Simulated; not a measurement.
### The 1T-CoCl2 monolayer under a gate

The cell holds 3 atoms: 2 Cl and 1 Co. Its edges and angles: a = 3.325 Å, b = 3.325 Å, c = 34.296 Å, α = 90.0°, β = 90.0°, γ = 120.0°. Vacuum lies along c.

```xyz
3
Lattice="3.3253 0.0000 0.0000 -1.6627 2.8798 0.0000 0.0000 0.0000 34.2964" Properties=species:S:1:pos:R:3
Cl    1.6627    0.9599   15.9000
Co    0.0000    0.0000   17.1482
Cl    0.0000    1.9199   18.3964
```

```yaml
method: plane-wave DFT, PBEsol-D3(BJ), built-in PAW (and 1 further level or step)
program: unnamed code
settings_of_one_run: cutoff 420 eV, 36×36×1 k-mesh, Fermi-Dirac occupations, smearing width 0.05 eV, collinear spin, 1 layers, stack 1T-CoCl2 monolayer, gates one, above, added electrons 0, PAW set soft 2, distance from the layer to a gate 6 Å, starting moments 0.04 0.85 0.04 μB
cost: 10 runs, 33 min in all on 4 threads of Intel Xeon Platinum 8488C (Sapphire Rapids), shared host (the runs of this entry)
notes: The run is spin-polarised, with a total moment of 1.00 μB a cell (absolute 1.04). The program’s warnings: xc potential rough in thin density.
gap_with_uncharged_gates: none
gate_voltage_at_15x1e13_holes_per_cm2: -14.25 V
gate_voltage_at_15x1e13_electrons_per_cm2: +12.24 V
total_capacitance_near_11p5x1e13_holes_per_cm2: 1.67 µF/cm²
```

Putting 15×10¹³ holes per cm² on the layer takes -14.25 V on the gate; how far the Fermi level moves against the bands is taken for single layers without spin and with an even electron count alone. Plates 6 Å apart would give 1.48 µF/cm² in vacuum; the computed total runs from 1.7 to 2.09 µF/cm². A value over that of the plates means that the screening charge has its centre outside the outer atoms; a low density of states works the other way.

[Logs are printed without paths, hosts, clocks, repeated set-up lines and the standing remarks that a program may print on its own settings, such as how far it seeks lower states.]

[Hosts, paths, dates, database ids (printed as entryN), source tags and the programs' standing remarks are cut or masked in the printed files.]

[Maps of the electrostatic potential energy from the program leave out the sawtooth potential of an applied field or a dipole correction, so their vacuum need not be flat; planar profiles and work functions include it.]
